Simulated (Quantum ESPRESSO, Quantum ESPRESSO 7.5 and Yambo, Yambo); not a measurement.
**A GW chain in Yambo: PbO2 (1T monolayer)**

Wanted: ground state, empty states, screening and self-energy for PbO2 (1T monolayer).

Method: PBE and many-body steps on it, plane waves, in Quantum ESPRESSO 7.5 and Yambo 5.3.0.

**1. Starting point**

The cell holds 3 atoms: 1 Pb and 2 O. Cell: a = 3.421 Å, b = 3.421 Å, c = 14.000 Å, α = 90.0°, β = 90.0°, γ = 120.0°. Vacuum lies along c.

As a file:

```cif
data_structure
_symmetry_space_group_name_H-M 'P 1'
_symmetry_Int_Tables_number 1
_cell_length_a 3.4215
_cell_length_b 3.4215
_cell_length_c 14.0000
_cell_angle_alpha 90.000
_cell_angle_beta 90.000
_cell_angle_gamma 120.000
_cell_volume 141.94
loop_
_atom_site_label
_atom_site_type_symbol
_atom_site_fract_x
_atom_site_fract_y
_atom_site_fract_z
_atom_site_occupancy
Pb1 Pb 0.00000 0.00000 0.50000 1
O2 O 0.33333 0.66667 0.57604 1
O3 O 0.66667 0.33333 0.42396 1
```

The structure was relaxed with PBE. The runs that relaxed it are not among those shown. Spin-orbit coupling is left out unless a step names it.

**2. Ground state**

This step: Quantum ESPRESSO 7.5; DFT, PBE, plane waves, norm-conserving pseudopotentials.

The ground-state density comes first.

Contents of pw.in:

```
&control
  calculation = 'scf'
  prefix = 'x'
  outdir = 'o'
  pseudo_dir = 'pseudo'
/
&system
  ibrav = 0
  nat = 3
  ntyp = 2
  ecutwfc = 76.0
  nbnd = 22
  force_symmorphic = .true.
/
&electrons
  conv_thr = 1e-10
  electron_maxstep = 80
  mixing_beta = 0.5
/
ATOMIC_SPECIES
  Pb 207.2 Pb.upf
  O 15.999 O.upf
CELL_PARAMETERS angstrom
  3.4214993371 0.0000000002 0.0000000000
  -1.7107496687 2.9631053448 0.0000000000
  0.0000000000 0.0000000000 14.0000000000
ATOMIC_POSITIONS crystal
  Pb 0.0000000000 0.0000000000 0.5000000000
  O 0.3333333333 0.6666666667 0.5760394741
  O 0.6666666667 0.3333333333 0.4239605259
K_POINTS automatic
  12 12 1 0 0 0
```

Started as:

```sh
$ OMP_NUM_THREADS=1 mpirun -n 4 pw.x -nk 4 -in pw.in > pw.out
```

The program printed:

```text
Program PWSCF v.7.5 starts

     This program is part of the open-source Quantum ESPRESSO suite
     for quantum simulation of materials; please cite
         "P. Giannozzi et al., J. Phys.:Condens. Matter 21 395502 (2009);
         "P. Giannozzi et al., J. Phys.:Condens. Matter 29 465901 (2017);
         "P. Giannozzi et al., J. Chem. Phys. 152 154105 (2020);
     in publications or presentations arising from this work. More details at
     Message from routine setup:
     using ibrav=0 with symmetry is DISCOURAGED, use correct ibrav instead

     G-vector sticks info

     bravais-lattice index     =            0
     lattice parameter (alat)  =       6.4657  a.u.
     unit-cell volume          =     957.8295 (a.u.)^3
     number of atoms/cell      =            3
     number of atomic types    =            2
     number of electrons       =        34.00
     number of Kohn-Sham states=           22
     kinetic-energy cutoff     =      76.0000  Ry
     charge density cutoff     =     304.0000  Ry
     scf convergence threshold =      1.0E-10
     mixing beta               =       0.5000
     number of iterations used =            8  plain     mixing
     Exchange-correlation= PBE
                           (   1   4   3   4   0   0   0)

     celldm(1)=   6.465697  celldm(2)=   0.000000  celldm(3)=   0.000000
     celldm(4)=   0.000000  celldm(5)=   0.000000  celldm(6)=   0.000000

     crystal axes: (cart. coord. in units of alat)
               a(1) = (   1.000000   0.000000   0.000000 )
               a(2) = (  -0.500000   0.866025   0.000000 )
               a(3) = (   0.000000   0.000000   4.091773 )

     reciprocal axes: (cart. coord. in units 2 pi/alat)
               b(1) = (  1.000000  0.577350 -0.000000 )
               b(2) = ( -0.000000  1.154701  0.000000 )
               b(3) = (  0.000000 -0.000000  0.244393 )
     Pseudo is Norm-conserving + core correction, Zval = 22.0
     Generated using ONCVPSP code by D. R. Hamann
     Using radial grid of 1692 points,  7 beta functions with:
     Pseudo is Norm-conserving + core correction, Zval =  6.0
     Generated using ONCVPSP code by D. R. Hamann
     Using radial grid of  936 points,  5 beta functions with:
     Pb               22.00   207.20000     Pb( 1.00)
     O                 6.00    15.99900     O ( 1.00)

     12 Sym. Ops., with inversion, found

   Cartesian axes

     site n.     atom                  positions (alat units)
         1        Pb     tau(   1) = (   0.0000000   0.0000000   2.0458867  )
         2        O      tau(   2) = (  -0.0000000   0.5773503   2.3570230  )
         3        O      tau(   3) = (   0.5000000   0.2886751   1.7347504  )

     number of k points=    19
                       cart. coord. in units 2pi/alat
        k(    1) = (   0.0000000   0.0000000   0.0000000), wk =   0.0138889
        k(    2) = (  -0.0000000   0.0962250   0.0000000), wk =   0.0833333
        k(    3) = (  -0.0000000   0.1924501   0.0000000), wk =   0.0833333
        k(    4) = (  -0.0000000   0.2886751   0.0000000), wk =   0.0833333
        k(    5) = (  -0.0000000   0.3849002   0.0000000), wk =   0.0833333
        k(    6) = (  -0.0000000   0.4811252   0.0000000), wk =   0.0833333
        k(    7) = (   0.0000000  -0.5773503   0.0000000), wk =   0.0416667
        k(    8) = (   0.0833333   0.1443376   0.0000000), wk =   0.0833333
        k(    9) = (   0.0833333   0.2405626   0.0000000), wk =   0.1666667
        k(   10) = (   0.0833333   0.3367877   0.0000000), wk =   0.1666667
     [... 7 further rows ...]
        k(   18) = (   0.2500000   0.5292377   0.0000000), wk =   0.1666667
        k(   19) = (   0.3333333   0.5773503   0.0000000), wk =   0.0277778

     Dense  grid:    85605 G-vectors     FFT dimensions: (  36,  36, 150)

     Initial potential from superposition of free atoms

     starting charge      33.9978, renormalised to      34.0000
     Starting wfcs are   21 randomized atomic wfcs +    1 random wfcs

     per-process dynamical memory:    67.5 Mb

     Self-consistent Calculation

     iteration #  1     ecut=    76.00 Ry     beta= 0.50

     total energy              =    -485.28045035 Ry
     estimated scf accuracy    <       0.75343945 Ry

     iteration #  2     ecut=    76.00 Ry     beta= 0.50

     total energy              =    -485.51005078 Ry
     estimated scf accuracy    <       0.27965666 Ry

     iteration #  3     ecut=    76.00 Ry     beta= 0.50

     total energy              =    -485.55824806 Ry
     estimated scf accuracy    <       0.00577641 Ry

     iteration #  4     ecut=    76.00 Ry     beta= 0.50

     total energy              =    -485.55881712 Ry
     estimated scf accuracy    <       0.00051199 Ry

     iteration #  5     ecut=    76.00 Ry     beta= 0.50

     total energy              =    -485.55890584 Ry
     estimated scf accuracy    <       0.00001228 Ry

     iteration #  6     ecut=    76.00 Ry     beta= 0.50

     total energy              =    -485.55890802 Ry
     estimated scf accuracy    <       0.00000110 Ry

     iteration #  7     ecut=    76.00 Ry     beta= 0.50

     total energy              =    -485.55890833 Ry
     estimated scf accuracy    <       0.00000010 Ry

     iteration #  8     ecut=    76.00 Ry     beta= 0.50

     total energy              =    -485.55890835 Ry
     estimated scf accuracy    <       0.00000003 Ry

     iteration #  9     ecut=    76.00 Ry     beta= 0.50

     total energy              =    -485.55890836 Ry
     estimated scf accuracy    <          9.7E-10 Ry

     iteration # 10     ecut=    76.00 Ry     beta= 0.50

     End of self-consistent calculation

          k = 0.0000 0.0000 0.0000 ( 10591 PWs)   bands (ev):

  -140.5743 -82.3227 -82.2576 -82.2576 -20.3937 -18.6464 -17.9879 -17.9879
   -17.6862 -17.6793 -17.6793  -7.3453  -3.9797  -3.9797  -3.3408  -3.1907
    -3.1907  -1.5877   2.3299   4.7574   5.3375   6.4010

          k =-0.0000 0.0962 0.0000 ( 10663 PWs)   bands (ev):

  -140.5744 -82.3226 -82.2578 -82.2576 -20.3297 -18.9196 -17.9658 -17.8070
   -17.6821 -17.6817 -17.5530  -7.5038  -4.1406  -4.0804  -3.4751  -3.1739
    -3.1620  -1.3485   2.5597   4.8413   5.4602   6.3626

          k =-0.0000 0.1925 0.0000 ( 10679 PWs)   bands (ev):

  -140.5744 -82.3226 -82.2585 -82.2578 -20.1585 -19.3105 -17.9086 -17.7847
   -17.6840 -17.6688 -17.0818  -7.9223  -4.5863  -4.3435  -3.6721  -3.1341
    -3.1173  -0.8069   3.1018   5.0357   5.8270   6.0811

          k =-0.0000 0.2887 0.0000 ( 10700 PWs)   bands (ev):

     [... further k-points ...]

     highest occupied, lowest unoccupied level (ev):    -2.8298   -1.5877

!    total energy              =    -485.55890836 Ry
     estimated scf accuracy    <          4.5E-11 Ry

     The total energy is the sum of the following terms:
     one-electron contribution =   -1362.20437725 Ry
     hartree contribution      =     673.87819455 Ry
     xc contribution           =     -84.64008743 Ry
     ewald contribution        =     287.40736178 Ry

     convergence has been achieved in  10 iterations

     XML data file, charge density, pseudopotentials, collected wavefunctions

=------------------------------------------------------------------------------=
   JOB DONE.
=------------------------------------------------------------------------------=
```

The job ended after 15 s (4 MPI ranks of Arm Neoverse V2, shared host; peak memory 0.48 GiB).

Numbers from this step:

```
total energy               : -6606.3655 eV
gap                        : 1.242 eV
k of the valence top       : 0.1667, 0.4167, 0
k of the conduction bottom : 0, 0, 0
least direct gap           : 1.603 eV
```

The gap is indirect, with the least direct gap 0.36 eV higher.

**3. Bands along the symmetry lines**

The cheap functional maps the bands first; the places of the edges decide which points the dearer methods must see.

Contents of pw.in:

```
&control
  calculation = 'bands'
  prefix = 'x'
  outdir = 'o'
  pseudo_dir = 'pseudo'
/
&system
  ibrav = 0
  nat = 3
  ntyp = 2
  ecutwfc = 76.0
  nbnd = 23
  force_symmorphic = .true.
/
&electrons
  conv_thr = 1e-9
  electron_maxstep = 80
  diago_full_acc = .true.
  diago_thr_init = 5e-6
/
ATOMIC_SPECIES
  Pb 207.2 Pb.upf
  O 15.999 O.upf
CELL_PARAMETERS angstrom
  3.4214993371 0.0000000002 0.0000000000
  -1.7107496687 2.9631053448 0.0000000000
  0.0000000000 0.0000000000 14.0000000000
ATOMIC_POSITIONS crystal
  Pb 0.0000000000 0.0000000000 0.5000000000
  O 0.3333333333 0.6666666667 0.5760394741
  O 0.6666666667 0.3333333333 0.4239605259
K_POINTS crystal
  25
  0.00000000 0.00000000 0.00000000 1
  0.06250000 0.00000000 0.00000000 1
  0.12500000 0.00000000 0.00000000 1
  0.18750000 0.00000000 0.00000000 1
  0.25000000 0.00000000 0.00000000 1
  0.31250000 0.00000000 0.00000000 1
  0.37500000 0.00000000 0.00000000 1
  0.43750000 0.00000000 0.00000000 1
  0.50000000 0.00000000 0.00000000 1
  0.47916667 0.04166667 0.00000000 1
  0.45833333 0.08333333 0.00000000 1
  0.43750000 0.12500000 0.00000000 1
  0.41666666 0.16666666 0.00000000 1
  0.39583333 0.20833333 0.00000000 1
  0.37500000 0.25000000 0.00000000 1
  0.35416666 0.29166666 0.00000000 1
  0.33333333 0.33333333 0.00000000 1
  0.29166666 0.29166666 0.00000000 1
  0.25000000 0.25000000 0.00000000 1
  0.20833333 0.20833333 0.00000000 1
  0.16666666 0.16666666 0.00000000 1
  0.12500000 0.12500000 0.00000000 1
  0.08333333 0.08333333 0.00000000 1
  0.04166667 0.04166667 0.00000000 1
  0.00000000 0.00000000 0.00000000 1
```

The program printed:

```text
[banner, memory and clock lines left out]
Program PWSCF v.7.5 starts

     Atomic positions and unit cell read from directory:
     o/x.save/

     Message from routine setup:
     using ibrav=0 with symmetry is DISCOURAGED, use correct ibrav instead

     G-vector sticks info

     bravais-lattice index     =            0
     lattice parameter (alat)  =       6.4657  a.u.
     unit-cell volume          =     957.8295 (a.u.)^3
     number of atoms/cell      =            3
     number of atomic types    =            2
     number of electrons       =        34.00
     number of Kohn-Sham states=           23
     kinetic-energy cutoff     =      76.0000  Ry
     charge density cutoff     =     304.0000  Ry
     Exchange-correlation= PBE
                           (   1   4   3   4   0   0   0)

     celldm(1)=   6.465697  celldm(2)=   0.000000  celldm(3)=   0.000000
     celldm(4)=   0.000000  celldm(5)=   0.000000  celldm(6)=   0.000000

     crystal axes: (cart. coord. in units of alat)
               a(1) = (   1.000000   0.000000   0.000000 )
               a(2) = (  -0.500000   0.866025   0.000000 )
               a(3) = (   0.000000   0.000000   4.091773 )

     reciprocal axes: (cart. coord. in units 2 pi/alat)
               b(1) = (  1.000000  0.577350 -0.000000 )
               b(2) = ( -0.000000  1.154701  0.000000 )
               b(3) = (  0.000000 -0.000000  0.244393 )
     Pseudo is Norm-conserving + core correction, Zval = 22.0
     Generated using ONCVPSP code by D. R. Hamann
     Using radial grid of 1692 points,  7 beta functions with:
     Pseudo is Norm-conserving + core correction, Zval =  6.0
     Generated using ONCVPSP code by D. R. Hamann
     Using radial grid of  936 points,  5 beta functions with:
     Pb               22.00   207.20000     Pb( 1.00)
     O                 6.00    15.99900     O ( 1.00)

     12 Sym. Ops., with inversion, found

   Cartesian axes

     site n.     atom                  positions (alat units)
         1        Pb     tau(   1) = (   0.0000000   0.0000000   2.0458867  )
         2        O      tau(   2) = (  -0.0000000   0.5773503   2.3570230  )
         3        O      tau(   3) = (   0.5000000   0.2886751   1.7347504  )

     number of k points=    25
                       cart. coord. in units 2pi/alat
        k(    1) = (   0.0000000   0.0000000   0.0000000), wk =   0.0800000
        k(    2) = (   0.0625000   0.0360844   0.0000000), wk =   0.0800000
        k(    3) = (   0.1250000   0.0721688   0.0000000), wk =   0.0800000
[...]
[... 13 further rows ...]
        k(   24) = (   0.0416667   0.0721688   0.0000000), wk =   0.0800000
        k(   25) = (   0.0000000   0.0000000   0.0000000), wk =   0.0800000

     Dense  grid:    85605 G-vectors     FFT dimensions: (  36,  36, 150)

     The potential is recalculated from file :
     o/x.save/charge-density

     Starting wfcs are   21 randomized atomic wfcs +    2 random wfcs

     Band Structure Calculation

     End of band structure calculation

          k = 0.0000 0.0000 0.0000 ( 10591 PWs)   bands (ev):

  -140.5744 -82.3227 -82.2576 -82.2576 -20.3937 -18.6463 -17.9880 -17.9880
   -17.6863 -17.6793 -17.6793  -7.3453  -3.9796  -3.9796  -3.3408  -3.1907
    -3.1907  -1.5876   2.3299   4.7574   5.3375   6.4010   7.6556

          k = 0.0625 0.0361 0.0000 ( 10657 PWs)   bands (ev):

  -140.5745 -82.3227 -82.2578 -82.2577 -20.3573 -18.8218 -17.9753 -17.8488
[...]
-3.1697  -1.4484   2.4627   4.8055   5.4065   6.3864   7.4553

          k = 0.1250 0.0722 0.0000 ( 10677 PWs)   bands (ev):

[...]
-3.1442  -1.0962   2.8105   4.9346   5.6134   6.2475   7.2003

[...]
k = 0.0417 0.0722 0.0000 ( 10653 PWs)   bands (ev):

[...]
-3.1636  -1.4047   2.5051   4.8210   5.4295   6.3775   7.4051

          k = 0.0000 0.0000 0.0000 ( 10591 PWs)   bands (ev):

  -140.5744 -82.3227 -82.2576 -82.2576 -20.3937 -18.6463 -17.9880 -17.9880
   -17.6863 -17.6793 -17.6793  -7.3453  -3.9796  -3.9796  -3.3408  -3.1907
    -3.1907  -1.5876   2.3299   4.7574   5.3375   6.4011   7.6556

     XML data file, pseudopotentials, collected wavefunctions
```

The job ended after 6.5 s (4 MPI ranks; peak memory 0.37 GiB; 26 s of CPU time).

Numbers from this step:

```yaml
gap: 1.242 eV
k_of_the_valence_top: 0.4167, 0.1667, 0
k_of_the_conduction_bottom: 0, 0, 0
least_direct_gap: 1.603 eV
```

The gap is 1.242 eV, as in the run before at this level.

Electronic bands along the path, in eV, zero at the top of the highest filled band:

```
  point  band 14  band 15  band 16  band 17  band 18  band 19  band 20  band 21
      Γ    -1.15    -0.51    -0.36    -0.36     1.24     5.16     7.59     8.17
halfway    -1.85    -0.97    -0.26    -0.21     2.58     6.43     8.02     8.95
      M    -2.50    -1.07    -0.17    -0.03     3.17     6.68     9.19    10.88
halfway    -2.72    -1.51    -0.22     0.00     3.44     7.47     9.14    10.40
      K    -2.88    -2.18    -0.09    -0.09     3.68     8.80     9.12     9.12
halfway    -2.03    -1.01    -0.40    -0.14     2.84     6.99     7.85     9.17
      Γ    -1.15    -0.51    -0.36    -0.36     1.24     5.16     7.59     8.17
```

The electronic bands as a text plot (rows in eV, shown from -8.0 to 7.2 only):

```
    6.9 |              ++++++++++++                 +++
    6.3 |      ++++++++                                +++
    5.7 |    ++                                           +++
    5.0 |++++                                                ++++
    4.4 |
    3.7 |                          ++++++++++++++
    3.1 |            ++++++++++++++              ++++++
    2.5 |      ++++++                                  +++
    1.8 |    ++                                           +++
    1.2 |++++                                                ++++
    0.6 |
   -0.1 |********************************************************
   -0.7 |************                               *************
   -1.3 |*********   ***************          *********   *******
   -2.0 |      ********             **********      ******
   -2.6 |         *************************************
   -3.2 |              ******************  *********
   -3.9 |
   -4.5 |****                                                ****
   -5.1 |    *****                                     ******
   -5.8 |         *****                             ***
   -6.4 |              **********             ******
   -7.0 |                        *************
   -7.7 |
         Γ                   M           K                      Γ
```

(Continued in part 2 of 3.)

[Paths, hosts, dates, memory and timing lines, banners, echoed tables and standing remarks are left out of the program output.]

[Logs are printed without paths, hosts, clocks, repeated set-up lines and the standing remarks that a program may print on its own settings, such as how far it seeks lower states.]

[Runs of the session that timed out or met a known fault of the program may be left out.]

[Hosts, paths, dates, database ids (printed as entryN), source tags and the programs' standing remarks are cut or masked in the printed files.]
